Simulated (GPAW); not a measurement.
Entries from a set of simulations; values are calculated unless marked as measured.

```json
{"subject": "How the form of the self-energy moves the gap of HfSeS (1T multilayer)", "lattice_ang": [[3.618, -0.0, 0.0], [-1.809, 3.1333, 0.0], [0.0, 0.0, 20.1]], "atoms": [["Hf", 0.0, 0.0, 0.3584], ["S", 0.3333, 0.6667, 0.4276], ["Se", 0.6667, 0.3333, 0.2782], ["Hf", 0.0, 0.0, 0.649], ["S", 0.3333, 0.6667, 0.718], ["Se", 0.6667, 0.3333, 0.5687]], "method": "DFT, LDA, plane waves, PAW (and 3 further levels or steps)", "program": "GPAW 26.7.0", "settings_of_one_run": "cutoff 450 eV, GPAW PAW setups 1.2.1 data release, 9×9×1 k-mesh, nbands 380", "cost": "4 runs, 36 min in all on 8 MPI ranks of Arm Neoverse V1, shared host (the runs of this entry)", "notes": "The structure was relaxed with LDA. Limits: no spin-orbit coupling. Bands and cutoff are finite, so the gap is not at the basis limit. The miss can reach some tenths of an eV and take either sign; the mesh is an error of its own.", "results": {"one_shot_hse06": "1.425 eV", "g0w0_extrapolated_in_the_cutoff": "1.591 eV", "one_shot_hartree_fock": "6.352 eV", "known_limits": "not at the basis limit; no spin-orbit coupling"}}
```

[Paths, hosts, dates, memory and timing lines, banners, echoed tables and standing remarks are left out of the program output.]

[Logs are printed without paths, hosts, clocks, repeated set-up lines and the standing remarks that a program may print on its own settings, such as how far it seeks lower states.]

[Runs of the session that timed out or met a known fault of the program may be left out.]

[Hosts, paths, dates, database ids (printed as entryN), source tags and the programs' standing remarks are cut or masked in the printed files.]
